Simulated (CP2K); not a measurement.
## Near-edge X-ray absorption of 2-mercaptopyridine by TDDFT

Wanted: line positions and strengths at the S L₂,₃ edge of 2-mercaptopyridine.

Main program and level: CP2K 2026.2; linear-response TDDFT with core-valence separation, all-electron GAPW.

Most raw output is cut from this account.

## (1) Starting point

Bond lengths: S1–C2 1.772 Å, C2–C3 1.388 Å, C3–C4 1.392 Å, C4–C5 1.390 Å, C5–C6 1.385 Å, C2–N7 1.351 Å, C6–N7 1.351 Å, S1–H8 1.340 Å, C3–H9 1.085 Å, C4–H10 1.086 Å, C5–H11 1.084 Å, C6–H12 1.086 Å. Angles: S1–C2–C3 120.6°, S1–C2–N7 116.1°, C3–C2–N7 123.2°, C2–S1–H8 93.8°, C2–C3–C4 118.5°, C2–C3–H9 121.0°, C4–C3–H9 120.4°, C3–C4–C5 119.3°, C3–C4–H10 120.3°, C5–C4–H10 120.4°, C4–C5–C6 118.2°, C4–C5–H11 121.1°, C6–C5–H11 120.7°, C5–C6–N7 123.9°.

## (2) Relaxing the start structure

The start structure is a rough guess, built from the bonding pattern.

Input file run.inp:

```
&GLOBAL
  PROJECT mol
  RUN_TYPE GEO_OPT
  PRINT_LEVEL LOW
  PREFERRED_DIAG_LIBRARY SCALAPACK
&END GLOBAL
&MOTION
  &GEO_OPT
    OPTIMIZER BFGS
    MAX_ITER 60
    MAX_FORCE 6.0E-4
    MAX_DR 6.0E-3
    RMS_DR 3.0E-3
  &END GEO_OPT
&END MOTION
&FORCE_EVAL
  &DFT
    BASIS_SET_FILE_NAME BASIS_MOLOPT_UZH
    POTENTIAL_FILE_NAME POTENTIAL_UZH
    CHARGE 0
    &MGRID
      CUTOFF 320
      REL_CUTOFF 40
    &END MGRID
    &SCF
      EPS_SCF 1.0E-6
      MAX_SCF 60
    &END SCF
    &XC
      &XC_FUNCTIONAL PBE
      &END XC_FUNCTIONAL
    &END XC
  &END DFT
  &SUBSYS
    &CELL
      ABC 13 13 13
      PERIODIC XYZ
    &END CELL
    &TOPOLOGY
      &CENTER_COORDINATES
      &END CENTER_COORDINATES
    &END TOPOLOGY
    &COORD
      S     2.836300    0.103000   -0.594000
      C     1.104400    0.026200   -0.227700
      C     0.302100    1.151500   -0.361500
      C    -1.053200    1.041500   -0.061800
      C    -1.558800   -0.182600    0.359400
      C    -0.683200   -1.250800    0.463700
      N     0.635500   -1.173800    0.179900
      H     3.046600   -1.186800   -0.298800
      H     0.716600    2.098000   -0.691900
      H    -1.707100    1.903800   -0.156500
      H    -2.609200   -0.302200    0.600700
      H    -1.029800   -2.227900    0.788500
    &END COORD
    &KIND S
      BASIS_SET TZV2P-MOLOPT-PBE-GTH-q6
      POTENTIAL GTH-PBE-q6
    &END KIND
    &KIND C
      BASIS_SET TZV2P-MOLOPT-PBE-GTH-q4
      POTENTIAL GTH-PBE-q4
    &END KIND
    &KIND N
      BASIS_SET TZV2P-MOLOPT-PBE-GTH-q5
      POTENTIAL GTH-PBE-q5
    &END KIND
    &KIND H
      BASIS_SET TZV2P-MOLOPT-PBE-GTH-q1
      POTENTIAL GTH-PBE-q1
    &END KIND
  &END SUBSYS
&END FORCE_EVAL
```

Launch:

```bash
$ OMP_NUM_THREADS=2 cp2k.psmp -i run.inp -o run.out
```

Run time: 5.6 min. Hardware: 2 threads of Arm Neoverse V1, shared host; peak memory 1.2 GiB.

The optimisation converged. Bond lengths (Å): S1–C2 1.771, C2–C3 1.408, C2–N7 1.343, C3–C4 1.391, C4–C5 1.399, C5–C6 1.395, C6–N7 1.346, S–H 1.352, C–H 1.089 to 1.093.

## (3) S L₂,₃ edge, PBEh(45%), aug-cc-pVDZ

One atom of each bonding pattern is excited: S1 (bonded to C and H).

Input file run.inp:

```
&GLOBAL
  PROJECT mol
  RUN_TYPE ENERGY
  PRINT_LEVEL LOW
  PREFERRED_DIAG_LIBRARY SCALAPACK
&END GLOBAL
&FORCE_EVAL
  &DFT
    BASIS_SET_FILE_NAME EMSL_BASIS_SETS
    POTENTIAL_FILE_NAME POTENTIAL
    AUTO_BASIS RI_XAS MEDIUM
    CHARGE 0
    &MGRID
      CUTOFF 300
      REL_CUTOFF 50
      NGRIDS 5
    &END MGRID
    &QS
      METHOD GAPW
    &END QS
    &POISSON
      PERIODIC NONE
      PSOLVER WAVELET
    &END POISSON
    &SCF
      SCF_GUESS ATOMIC
      EPS_SCF 1.0E-07
      MAX_SCF 60
    &END SCF
    &RELATIVISTIC
      METHOD ZORA
      ZORA_TYPE MP
      TRANSFORMATION ATOM
    &END RELATIVISTIC
    &XC
      &XC_FUNCTIONAL
        &HYB_GGA_XC_PBEH
          _BETA 0.45
        &END HYB_GGA_XC_PBEH
      &END XC_FUNCTIONAL
      &HF
        FRACTION 0.45
        &MEMORY
          MAX_MEMORY 4800
        &END MEMORY
      &END HF
    &END XC
    &XAS_TDP
      &DONOR_STATES
        DEFINE_EXCITED BY_INDEX
        ATOM_LIST 1
        STATE_TYPES 2p
        N_SEARCH 11
        LOCALIZE
      &END DONOR_STATES
      TAMM_DANCOFF T
      N_EXCITED 16
      EXCITATIONS RCS_SINGLET
      EXCITATIONS RCS_TRIPLET
      SOC
      GRID S 150 200
      &KERNEL
        RI_REGION 3
        &XC_FUNCTIONAL
          &HYB_GGA_XC_PBEH
            _BETA 0.45
          &END HYB_GGA_XC_PBEH
        &END XC_FUNCTIONAL
        &EXACT_EXCHANGE
          FRACTION 0.45
        &END EXACT_EXCHANGE
      &END KERNEL
    &END XAS_TDP
    &LOCALIZE
    &END LOCALIZE
  &END DFT
  &SUBSYS
    &CELL
      ABC 14 14 14
      PERIODIC NONE
    &END CELL
    &TOPOLOGY
      &CENTER_COORDINATES
      &END CENTER_COORDINATES
    &END TOPOLOGY
    &COORD
      S     2.829287    0.138714   -0.600431
      C     1.103797    0.012752   -0.221268
      C     0.290783    1.150539   -0.381442
      C    -1.062925    1.037255   -0.081323
      C    -1.563386   -0.190189    0.365774
      C    -0.672006   -1.256203    0.489977
      N     0.641102   -1.173329    0.206755
      H     3.073994   -1.153694   -0.289708
      H     0.714271    2.090767   -0.733082
      H    -1.721594    1.897921   -0.197331
      H    -2.616564   -0.319660    0.609329
      H    -1.016760   -2.234873    0.832749
    &END COORD
    &KIND S
      BASIS_SET aug-cc-pVDZ
      POTENTIAL ALL
    &END KIND
    &KIND C
      BASIS_SET aug-cc-pVDZ
      POTENTIAL ALL
    &END KIND
    &KIND N
      BASIS_SET aug-cc-pVDZ
      POTENTIAL ALL
    &END KIND
    &KIND H
      BASIS_SET aug-cc-pVDZ
      POTENTIAL ALL
    &END KIND
  &END SUBSYS
&END FORCE_EVAL
```

Wall time 1.9 min (2 threads); peak memory 2.5 GiB; 3.3 min of CPU time.

210 basis functions. The leading line of an atom is its first one with 35 % of the strongest within 2.5 eV of its lowest line over the strength cut. The first lines with a strength over 0.0003, states within 0.01 eV together:

```csv
atom,energy (eV),states,"strength, one atom"
S1 (bonded to C and H),163.49,1,0.0017
,163.76,1,0.0014
,164.57,1,0.0013
,164.73,1,0.0003
,164.84,4,0.0005
,164.90,1,0.0036
,165.11,1,0.0016
```

Broadened with Gaussians of full width 0.5 eV, alike atoms added (oscillator strength per eV; rows of zeros left out):

```csv
E (eV),sum
163.25,0.002
163.50,0.004
163.75,0.004
164.00,0.002
164.25,0.001
164.50,0.004
164.75,0.010
165.00,0.017
165.25,0.019
165.50,0.009
165.75,0.002
166.00,0.005
166.25,0.013
166.50,0.012
166.75,0.004
167.00,0.004
167.25,0.004
167.50,0.004
167.75,0.004
168.00,0.005
168.25,0.007
168.50,0.008
168.75,0.006
169.00,0.006
169.25,0.004
169.50,0.004
169.75,0.003
170.00,0.002
```

## (4) GW2X correction, S L₂,₃ edge

Changed: GW2X switched on. The orbitals of the earlier run with this functional and basis are copied in, so most of the SCF is skipped.

Changes to run.inp since step 3:

```diff
@@ -25,3 +25,3 @@
     &SCF
-      SCF_GUESS ATOMIC
+      SCF_GUESS RESTART
       EPS_SCF 1.0E-07
@@ -72,2 +72,4 @@
       &END KERNEL
+      &GW2X
+      &END GW2X
     &END XAS_TDP
```

Wall time 39 s (2 threads); peak memory 2.6 GiB.

The closing ENERGY line (-645.917 Ha) differs from the SCF total energy (-647.806 Ha); it is printed after the GW2X step and isn't used here.

The lowest line over the strength cut lies at 166.92 eV, against 163.49 eV (PBEh(45%), aug-cc-pVDZ).

Core ionisation energies at this level: S1 171.03/171.13/172.19 eV; the 2p½ level lies 1.11 eV above the 2p3/2 pair.

## (5) Another functional, S L₂,₃ edge

Changed: functional from PBEh(45%) to BHandHLYP.

Changes to run.inp since step 3:

```diff
@@ -36,8 +36,7 @@
       &XC_FUNCTIONAL
-        &HYB_GGA_XC_PBEH
-          _BETA 0.45
-        &END HYB_GGA_XC_PBEH
+        &HYB_GGA_XC_BHANDHLYP
+        &END HYB_GGA_XC_BHANDHLYP
       &END XC_FUNCTIONAL
       &HF
-        FRACTION 0.45
+        FRACTION 0.5
         &MEMORY
@@ -64,8 +63,7 @@
         &XC_FUNCTIONAL
-          &HYB_GGA_XC_PBEH
-            _BETA 0.45
-          &END HYB_GGA_XC_PBEH
+          &HYB_GGA_XC_BHANDHLYP
+          &END HYB_GGA_XC_BHANDHLYP
         &END XC_FUNCTIONAL
         &EXACT_EXCHANGE
-          FRACTION 0.45
+          FRACTION 0.5
         &END EXACT_EXCHANGE
```

It took 1.8 min on 2 threads; peak memory 2.5 GiB.

The lowest line over the strength cut lies at 164.34 eV, against 163.49 eV (PBEh(45%), aug-cc-pVDZ).

## (6) Another basis, S L₂,₃ edge

Changed: basis from aug-cc-pVDZ to pc-1.

Changes to run.inp since step 3:

```diff
@@ -100,3 +100,3 @@
     &KIND S
-      BASIS_SET aug-cc-pVDZ
+      BASIS_SET pc-1
       POTENTIAL ALL
@@ -104,3 +104,3 @@
     &KIND C
-      BASIS_SET aug-cc-pVDZ
+      BASIS_SET pc-1
       POTENTIAL ALL
@@ -108,3 +108,3 @@
     &KIND N
-      BASIS_SET aug-cc-pVDZ
+      BASIS_SET pc-1
       POTENTIAL ALL
@@ -112,3 +112,3 @@
     &KIND H
-      BASIS_SET aug-cc-pVDZ
+      BASIS_SET pc-1
       POTENTIAL ALL
```

It took 58 s on 2 threads; peak memory 1.6 GiB; 91 s of CPU time.

The lowest line over the strength cut lies at 162.87 eV, against 163.49 eV (PBEh(45%), aug-cc-pVDZ).

```csv
atom,energy (eV),states,"strength, one atom"
S1 (bonded to C and H),162.87,1,0.0021
,163.16,1,0.0016
,163.97,1,0.0017
,164.15,1,0.0004
```

## (7) A changed run, S L₂,₃ edge

In this try the input is made faulty on purpose, to show what that does.

Changes to run.inp since step 3:

```diff
@@ -100,3 +100,3 @@
     &KIND S
-      BASIS_SET aug-cc-pVDZ
+      BASIS_SET 3-21G*
       POTENTIAL ALL
@@ -104,3 +104,3 @@
     &KIND C
-      BASIS_SET aug-cc-pVDZ
+      BASIS_SET 3-21G*
       POTENTIAL ALL
@@ -108,3 +108,3 @@
     &KIND N
-      BASIS_SET aug-cc-pVDZ
+      BASIS_SET 3-21G*
       POTENTIAL ALL
@@ -112,3 +112,3 @@
     &KIND H
-      BASIS_SET aug-cc-pVDZ
+      BASIS_SET 3-21G*
       POTENTIAL ALL
```

Elapsed: 49 s, on 2 threads; peak memory 1.5 GiB.

The input has a fault: the basis is far too small. The lowest line over the strength cut lies at 161.45 eV, against 163.49 eV (PBEh(45%), aug-cc-pVDZ).

```csv
atom,energy (eV),states,"strength, one atom"
S1 (bonded to C and H),161.45,1,0.0025
,161.72,1,0.0017
,162.41,1,0.0023
,162.74,1,0.0038
```

## (8) The S L₂,₃ edge level by level

```csv
level,exact exchange (%),S1 (eV)
PBEh(45%),45,163.6
BHandHLYP,50,164.4
PBEh(45%) + GW2X,45,167.0
```

First maxima of the broadened partial spectra.

## (9) Summary of results

| Item | Value |
| --- | --- |
| S L₂,₃ edge, leading lines, PBEh(45%) + GW2X | S1 168.31 eV |

Lines are vertical, at one geometry, with no vibrational structure. GW2X ionisation energies and lines can be off by 1 to 2 eV either way, and a good line position may hide errors that cancel. Rydberg lines, and the discretised continuum above threshold, depend on the basis and the box.

[Logs are printed without paths, hosts, clocks, repeated set-up lines and the standing remarks that a program may print on its own settings, such as how far it seeks lower states.]

[Hosts, paths, dates, database ids (printed as entryN), source tags and the programs' standing remarks are cut or masked in the printed files.]
